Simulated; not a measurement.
# SnGe (honeycomb monolayer): band edges against the vacuum level

Aim: where the band edges of SnGe (honeycomb monolayer) lie below the vacuum, level by level.

Calculated with an electronic-structure code; density functionals and G0W0, plane waves, PAW, Coulomb interaction cut off across the vacuum.

## Step 1: Starting point

The cell holds 2 atoms: 1 Sn and 1 Ge. Cell: a = 4.302 Å, b = 4.302 Å, c = 24.700 Å, α = 90.0°, β = 90.0°, γ = 120.0°. Vacuum lies along c.

The structure was relaxed with PBEsol. The runs that relaxed it are not among those shown. The Coulomb interaction is cut off across the vacuum.

## Step 2: PBEsol, 6×6×1 mesh

The cheap functional maps the bands first; the places of the edges decide which points the dearer methods must see.

This step: DFT, PBEsol, plane waves, PAW; PAW set soft_1.

input.yaml reads:

```yaml
crystal:
  lattice:
    - [4.3015682182, 0.0, 0.0]
    - [-2.1507841091, 3.725267353, 0.0]
    - [0.0, 0.0, 24.7]
  atoms:
    - { symbol: Sn, position: [0.3333333333, 0.6666666667, 0.484847451] }
    - { symbol: Ge, position: [0.6666666667, 0.3333333333, 0.515152549] }
  periodic: [true, true, false]
kpoints:
  mp_grid: { grid: [6, 6, 1] }
  band_path:
    path:
      - [0, 0, 0]
      - [0.5, 0, 0]
      - [0.3333333333333, 0.3333333333333, 0]
      - [0, 0, 0]
    npoints: 10
hamiltonian:
  xc: pbesol
  pseudopotentials: { kind: paw, paw: { folder: soft_1 }, xc_functional: pbe }
scf:
  occupations: { method: fermi_dirac, width: 0.02 }
  n_extra_bands: 4
output:
  eigenvalues: true
  write_density: true
  write_potential: true
  elf: true
  volumetric_format: npy
```

On the command line:

```console
> dft run input.yaml --threads 8 --pin off --max-ram 17510MiB --backend cpu --events-out ev --progress --plain --runs-dir out
```

Numbers of over 12 decimals in the logs are rounded to 6 here.

The program printed:

```text
scf.n_extra_bands = 4 over 14 filled bands (N_el = 28.0): the run solves 18 bands
Engine: dft, aarch64-unknown-linux-gnu
Pseudopotentials: kind: paw
Pseudopotential: Sn, paw, valence charge 14, recommended cutoff 420 eV (normal), soft_1/Sn.paw
Pseudopotential: Ge, paw, valence charge 14, recommended cutoff 420 eV (normal), soft_1/Ge.paw
Functional definition: PBEsol
  exchange = pbesol_x
  correlation = pbesol_c
Crystal: 2 atoms, lattice volume = 395.805 Å³
Basis set: ecut = 420 eV, 7673 PW (Γ)
Bands: 18, of which v1, the nominal top of the filled ones, is band 14 counted from 1 (13 counted from 0)
Symmetry: 6 space group operations
Space group: P3m1 (ITA 156), of the structure as read, at distance tolerance 7.3e-5 Å
k-points: 7 of 36 (time reversal used)
Non-local potential: Sn, projectors of the file, l = 0: 2, l = 1: 2, l = 2: 2, l = 3: 1
Non-local potential: Ge, projectors of the file, l = 0: 2, l = 1: 2, l = 2: 3, l = 3: 1
PAW form: soft (Blöchl's): semilocal exchange-correlation on the pseudo side does not see the compensation charge
PAW frozen core: Sn, regenerated for the run's functional, and the local potential with it (the file was generated under x = pbe(κ = 0.804, μ = 0.219515), c = pbe(β = 0.066725))
PAW frozen core: Ge, regenerated for the run's functional, and the local potential with it (the file was generated under x = pbe(κ = 0.804, μ = 0.219515), c = pbe(β = 0.066725))
PAW one-centre angular grid: Sn, 590 points (default); XC on 64 Gauss nodes
PAW one-centre angular grid: Ge, 590 points (default); XC on 64 Gauss nodes
Initial density: superposition of atomic densities (neutral atoms: chi_scale 0, normalization atom)
Initial wavefunctions: pseudopotential atomic-orbital guess
Functional: x = pbesol(κ = 0.804, μ = 0.123457), c = pbesol(β = 0.046)
iter 1 solved again at ethr=2.79e-3 eV; its pass at ethr=3.10e-3 eV (dr2=7.80e-1 eV) is discarded
SCF iter   1: F=—  HF=-10202.365885 eV  |F-HF|=—  |Δ(HF+E_count)|=         —  Δρ=1.06e-2  dr2=7.92e-1  ethr=2.79e-3  ⟨swp⟩=1.0  Hψ=1117  notcnv=0
preconditioner: auto → Resta (q_TF=auto, 1.755 Å⁻¹)  ε∞=1.4  [insulator: Δε(μ)=0.354 eV  Ē_g=8.114 eV  σ=0.020 eV  W_gap=1.00  n_scr=30 (ndim 8)  ℏωp=5.3 eV  f_vac=0.777  D(μ)=0.00/eV (n_scr^D=0)  ε∞_Penn≈1.4  vacuum switching on, ρ_ref=4.8e-3 e/Å³]
SCF iter   2: F=—  HF=-10202.211219 eV  |F-HF|=—  |Δ(HF+E_count)|=   1.55e-1  Δρ=5.62e-3  dr2=3.74e-1  ethr=2.79e-3  ⟨swp⟩=4.1  Hψ=282  notcnv=0
preconditioner: auto → LDOS  [metal: Δε(μ)=0.022 eV  Ē_g=7.881 eV  σ=0.020 eV  W_gap=0.27  n_scr=30 (ndim 8)  ℏωp=5.3 eV  f_vac=0.783  D(μ)=2.58/eV (n_scr^D=8)  β→1.0]
SCF iter   3: F=—  HF=-10202.149654 eV  |F-HF|=—  |Δ(HF+E_count)|=   6.16e-2  Δρ=1.87e-3  dr2=3.51e-2  ethr=1.34e-3  ⟨swp⟩=3.0  Hψ=211  notcnv=0
SCF iter   4: F=—  HF=-10202.149204 eV  |F-HF|=—  |Δ(HF+E_count)|=   4.50e-4  Δρ=4.75e-4  dr2=7.97e-4  ethr=1.25e-4  ⟨swp⟩=5.0  Hψ=309  notcnv=0
SCF iter   5: F=—  HF=-10202.149298 eV  |F-HF|=—  |Δ(HF+E_count)|=   9.43e-5  Δρ=2.36e-4  dr2=2.02e-4  ethr=2.85e-6  ⟨swp⟩=3.1  Hψ=310  notcnv=0
SCF iter   6: F=—  HF=-10202.149163 eV  |F-HF|=—  |Δ(HF+E_count)|=   1.35e-4  Δρ=9.17e-5  dr2=3.91e-5  ethr=7.21e-7  ⟨swp⟩=2.6  Hψ=259  notcnv=0
SCF iter   7: F=—  HF=-10202.149104 eV  |F-HF|=—  |Δ(HF+E_count)|=   5.95e-5  Δρ=1.89e-5  dr2=2.28e-6  ethr=1.40e-7  ⟨swp⟩=2.6  Hψ=247  notcnv=0
SCF iter   8: F=—  HF=-10202.149104 eV  |F-HF|=—  |Δ(HF+E_count)|=   1.16e-7  Δρ=4.86e-6  dr2=1.75e-7  ethr=8.15e-9  ⟨swp⟩=2.7  Hψ=248  notcnv=0
SCF iter   9: F=-10202.149104 eV  HF=-10202.149104 eV  |F-HF|=1.21e-9  |Δ(HF+E_count)|=   4.45e-8  Δρ=9.46e-7  dr2=4.81e-9  ethr=3.57e-10  ⟨swp⟩=7.4  Hψ=515  notcnv=0
SCF 1 converged in 9 iterations: F = -10202.149104 eV  dr2 = 4.81e-9
[...]
NSCF: frozen V_eff on 31 k-points
WARN: The output density's exchange-correlation potential varies sharply where the density is thin. Do not read a vacuum level from v_tot or v_xc, or from such a field of the output density. On a cell that repeats whose density bears no net charge and no dipole along the vacuum's axis use v_es (v_loc + v_h of the components); under efield.dipole_correction with no amplitude use v_es + v_field, which holds any externa [...]
SCF converged after 9 iterations
Free energy (F): -10202.149104 eV
Harris-Foulkes:  -10202.149104 eV  (|F-HF|=1.21e-9)
Internal energy: -10202.148919 eV  (E = F + TS)
E sigma→0 (E₀):  -10202.149011 eV
Entropy (-TS):   -0.000185 eV (-0.093 meV/atom)
Fermi energy:    -4.402130 eV
--- Per-component energies (eV) ---
  E_band       = -614.131461
  E_kinetic    = 259.474601
  E_local      = -27592.190780  (includes V_loc(G=0)·N_el)
  E_nonlocal   = 364.310827
  E_hartree    = 13554.445163
  E_xc         = -194.388648
  E_vxc        = -143.527960  (∫ρ·V_xc dr)
  E_paw        = -6265.946302  (= ΣΔE_a)
  E_vpaw       = -611.086609  (= ΣTr[D̂ρ^β])
  E_aug_tail   = 0.000309  (compensation charges beyond the density's cutoff)
  E_ewald      = 9670.943134
  E_core_change = 1.202777  (= ΣΔE_core)
  E_smearing   = -0.000185  (= −TS)
  E_closure    = 0.000000  (closes the sum)
  Σ components = -10202.149104   (vs F -10202.149104, Δ=0.00e0)
--- Band table (eV; the first three rows and the last of 7) ---
  k-point 0: bands = [... 10 lower, -14.8112, -7.7138, -4.7078, -4.7078, -4.0230, -2.1571, -0.7435, -0.7435]
  k-point 1: bands = [... 10 lower, -14.5394, -8.1461, -6.2083, -5.1978, -2.6422, -2.1067, -0.6544, 0.0925]
  k-point 2: bands = [... 10 lower, -13.7690, -9.9229, -6.0210, -5.8827, -3.1609, -2.4539, 0.0001, 0.9666]
  k-point 6: bands = [... 10 lower, -12.4489, -11.5683, -7.7224, -4.5012, -4.3030, -0.3598, 1.1202, 1.1802]
```

Run time: 2.4 s. Hardware: 8 threads of Arm Neoverse V2, shared host; peak memory 0.64 GiB; 15 s of CPU time.

Numbers from this step:

- filled bands: 14
- gap: 0.1982 eV
- valence top at: K
- conduction bottom at: K
- least direct gap: 0.1982 eV
- cell height: 24.7 Å
- thickness between outer atoms: 0.7485 Å
- ionisation potential (top face): 4.649 eV
- electron affinity (top face): 4.451 eV

The gap is direct, at (0.333, 0.333, 0.000).

The planar mean of the electrostatic potential energy by height above the sheet's middle:

| height above the sheet's middle (Å) | planar mean of the electrostatic potential energy (eV) |
| --- | --- |
| -7.27 | -0.148 |
| -6.86 | -0.148 |
| -6.45 | -0.148 |
| -6.04 | -0.148 |
| -5.76 | -0.148 |
| -5.35 | -0.148 |
| -4.94 | -0.148 |
| -4.53 | -0.149 |
| -4.12 | -0.150 |
| -3.71 | -0.154 |
| -3.29 | -0.167 |
| -2.88 | -0.204 |
| -2.61 | -0.263 |
| -2.20 | -0.485 |
| -1.78 | -1.12 |
| -1.37 | -2.98 |
| -0.96 | -7.21 |
| -0.55 | -8.90 |
| -0.14 | -11.8 |
| 0.14 | -12.6 |
| 0.55 | -9.19 |
| 0.96 | -5.56 |
| 1.37 | -2.03 |
| 1.78 | -0.589 |
| 2.20 | -0.0978 |
| 2.61 | 0.0666 |
| 2.88 | 0.109 |
| 3.29 | 0.135 |
| 3.71 | 0.144 |
| 4.12 | 0.147 |
| 4.53 | 0.148 |
| 4.94 | 0.148 |
| 5.35 | 0.148 |
| 5.76 | 0.148 |
| 6.04 | 0.148 |
| 6.45 | 0.148 |
| 6.86 | 0.148 |
| 7.27 | 0.148 |

## Step 3: r2SCAN, 6×6×1 mesh

r2SCAN sits between gradient functionals and hybrids in what it does to gaps, at little more than semilocal cost.

This step: DFT, r2SCAN, plane waves, PAW; PAW set soft_1.

input.yaml reads:

```yaml
crystal:
  lattice:
    - [4.3015682182, 0.0, 0.0]
    - [-2.1507841091, 3.725267353, 0.0]
    - [0.0, 0.0, 24.7]
  atoms:
    - { symbol: Sn, position: [0.3333333333, 0.6666666667, 0.484847451] }
    - { symbol: Ge, position: [0.6666666667, 0.3333333333, 0.515152549] }
  periodic: [true, true, false]
kpoints:
  mp_grid: { grid: [6, 6, 1] }
  band_path:
    path: [[0.0, 0.0, 0.0], [0.5, 0.0, 0.0], [0.3333333333, 0.3333333333, 0.0]]
    npoints: 1
hamiltonian:
  xc: r2scan
  pseudopotentials: { kind: paw, paw: { folder: soft_1 } }
scf:
  occupations: { method: fixed }
  n_extra_bands: 4
output:
  eigenvalues: true
```

The program printed:

```text
[...]
Crystal: 2 atoms, lattice volume = 395.805 Å³
Basis set: ecut = 500 eV, 10069 PW (Γ), exchange–correlation on 128×128×768 points (64 copies of the dense FFT grid, shifted against one another)
Bands: 18, of which v1, the nominal top of the filled ones, is band 14 counted from 1 (13 counted from 0)
Symmetry: 6 space group operations
[...]
k-points: 7 of 36 (time reversal used)
[...]
SCF iter   8: F=-10340.426610 eV  HF=-10340.426610 eV  |F-HF|=1.08e-7  |Δ(HF+E_count)|=   3.02e-7  Δρ=3.68e-6  dr2=6.23e-8  dr2_τ=1.09e-9  ethr=3.57e-10  ⟨swp⟩=12.9  Hψ=947  notcnv=0
SCF 1 converged in 8 iterations: F = -10340.426610 eV  dr2 = 6.23e-8
[...]
NSCF: frozen V_eff on 3 k-points
SCF converged after 8 iterations
Free energy (F): -10340.426610 eV
[...]
Internal energy: -10340.426610 eV  (E = F + TS)
E sigma→0 (E₀):  -10340.426610 eV
Fermi energy:    -4.592817 eV
[...]
--- Band table (eV; the first three rows and the last of 7) ---
  k-point 0: bands = [... 10 lower, -15.3171, -7.8893, -4.8379, -4.8379, -3.7449, -2.0123, -0.5695, -0.5695]
  k-point 1: bands = [... 10 lower, -15.0310, -8.2871, -6.3651, -5.3475, -2.4384, -1.9568, -0.3738, 0.2870]
  k-point 2: bands = [... 10 lower, -14.2207, -10.1461, -6.1755, -6.0650, -3.0617, -2.2694, 0.3078, 1.2009]
  k-point 6: bands = [... 10 lower, -12.8503, -11.8582, -7.9358, -4.5928, -4.3472, -0.1025, 1.4886, 1.5896]
```

The job ended after 3.3 s (8 threads; peak memory 1.3 GiB; 22 s of CPU time).

This step gave:

```
gap                             : 0.2456 eV
valence top at                  : K
conduction bottom at            : K
least direct gap                : 0.2456 eV
cell height                     : 24.70 Å
thickness between outer atoms   : 0.7485 Å
ionisation potential (top face) : 4.767 eV
electron affinity (top face)    : 4.522 eV
```

The gap stands +0.05 eV against PBEsol.

## Step 4: HSE06, 3×3×1 mesh

The screened hybrid is the usual rung above semilocal functionals: a quarter of exact exchange, cut off beyond a few ångström.

This step: DFT, HSE06, plane waves, PAW; PAW set soft_1.

input.yaml: that of step 3 with these lines changed.

```diff
@@ -10,3 +10,3 @@
 kpoints:
-  mp_grid: { grid: [6, 6, 1] }
+  mp_grid: { grid: [3, 3, 1] }
   band_path:
@@ -15,3 +15,3 @@
 hamiltonian:
-  xc: r2scan
+  xc: hse06
   pseudopotentials: { kind: paw, paw: { folder: soft_1 } }
@@ -20,2 +20,3 @@
   n_extra_bands: 4
+  convergence: { dr2_threshold: 1.0e-10 }
 output:
```

The program printed:

```text
[...]
davidson cushion auto → on  (no smearing: the cushion is to keep the highest requested band from converging to the state above it; pin scf.eigensolver.cushion to override)
Crystal: 2 atoms, lattice volume = 395.805 Å³
Basis set: ecut = 420 eV, 7673 PW (Γ)
Bands: 18, of which v1, the nominal top of the filled ones, is band 14 counted from 1 (13 counted from 0)
Symmetry: 6 space group operations
[...]
k-points: 3 of 9 (time reversal used)
[...]
Internal energy: -10322.683914 eV  (E = F + TS)
E sigma→0 (E₀):  -10322.683914 eV
Fermi energy:    -4.499385 eV
[...]
--- Band table (eV) ---
  k-point 0: bands = [... 10 lower, -16.0019, -8.0881, -4.9945, -4.9945, -3.4541, -1.9224, -0.2387, -0.2375]
  k-point 1: bands = [... 10 lower, -14.8315, -10.5193, -6.2487, -6.2268, -2.7893, -2.0127, 0.1470, 0.9968]
  k-point 2: bands = [... 10 lower, -13.3108, -12.4171, -8.1731, -4.4994, -4.1478, -0.0158, 1.6700, 1.9005]
  the weakly bound empty levels are not read free of the cell's end (exact_exchange)
[key lines of the parts left out:]
Free energy (F): -10322.683914 eV
```

Wall time 14 s (8 threads); peak memory 0.98 GiB; 75 s of CPU time.

This step gave:

```yaml
gap: 0.3516 eV
valence_top_at: K
conduction_bottom_at: K
least_direct_gap: 0.3516 eV
ionisation_potential_top_face: 4.788 eV
electron_affinity_top_face: 4.437 eV
```

The gap stands +0.15 eV against PBEsol.

## Step 5: PBE0, 3×3×1 mesh

PBE0 keeps its quarter of exact exchange at all distances, which suits crystals with ε∞ near 4 best.

This step: DFT, PBE0, plane waves, PAW; PAW set soft_1.

input.yaml: that of step 4 with these lines changed.

```diff
@@ -15,3 +15,3 @@
 hamiltonian:
-  xc: hse06
+  xc: pbe0
   pseudopotentials: { kind: paw, paw: { folder: soft_1 } }
@@ -20,4 +20,7 @@
   n_extra_bands: 4
-  convergence: { dr2_threshold: 1.0e-10 }
 output:
   eigenvalues: true
+  write_density: true
+  write_potential: true
+  elf: true
+  volumetric_format: npy
```

The program printed:

```text
[...]
Crystal: 2 atoms, lattice volume = 395.805 Å³
Basis set: ecut = 420 eV, 7673 PW (Γ)
Bands: 18, of which v1, the nominal top of the filled ones, is band 14 counted from 1 (13 counted from 0)
Symmetry: 6 space group operations
[...]
k-points: 3 of 9 (time reversal used)
[...]
Internal energy: -10321.915962 eV  (E = F + TS)
E sigma→0 (E₀):  -10321.915962 eV
Fermi energy:    -4.817822 eV
[...]
--- Band table (eV) ---
  k-point 0: bands = [... 10 lower, -16.4394, -8.5131, -5.3530, -5.3530, -3.1171, -1.5884, -0.0982, 0.1266]
  k-point 1: bands = [... 10 lower, -15.2669, -10.9277, -6.6197, -6.5878, -2.4554, -1.6684, 0.4363, 1.1689]
  k-point 2: bands = [... 10 lower, -13.7424, -12.8409, -8.5579, -4.8178, -3.8454, 0.3281, 2.0088, 2.2773]
  the weakly bound empty levels are not read free of the cell's end (exact_exchange)
[key lines of the parts left out:]
Free energy (F): -10321.915962 eV
```

The job ended after 14 s (8 threads; peak memory 0.98 GiB).

Numbers from this step:

```yaml
gap: 0.9724 eV
valence_top_at: K
conduction_bottom_at: K
least_direct_gap: 0.9724 eV
ionisation_potential_top_face: 5.111 eV
electron_affinity_top_face: 4.139 eV
```

The gap stands +0.77 eV against PBEsol.

(Part 1 of 2 ends here.)

[Paths, hosts, dates, memory and timing lines, banners, echoed tables and standing remarks are left out of the program output.]

[Logs are printed without paths, hosts, clocks, repeated set-up lines and the standing remarks that a program may print on its own settings, such as how far it seeks lower states.]

[Runs of the session that timed out or met a known fault of the program may be left out.]

[Cells called generated may have been cut or substituted from an entry of the Crystallography Open Database or the Materials Project.]

[Hosts, paths, dates, database ids (printed as entryN), source tags and the programs' standing remarks are cut or masked in the printed files.]
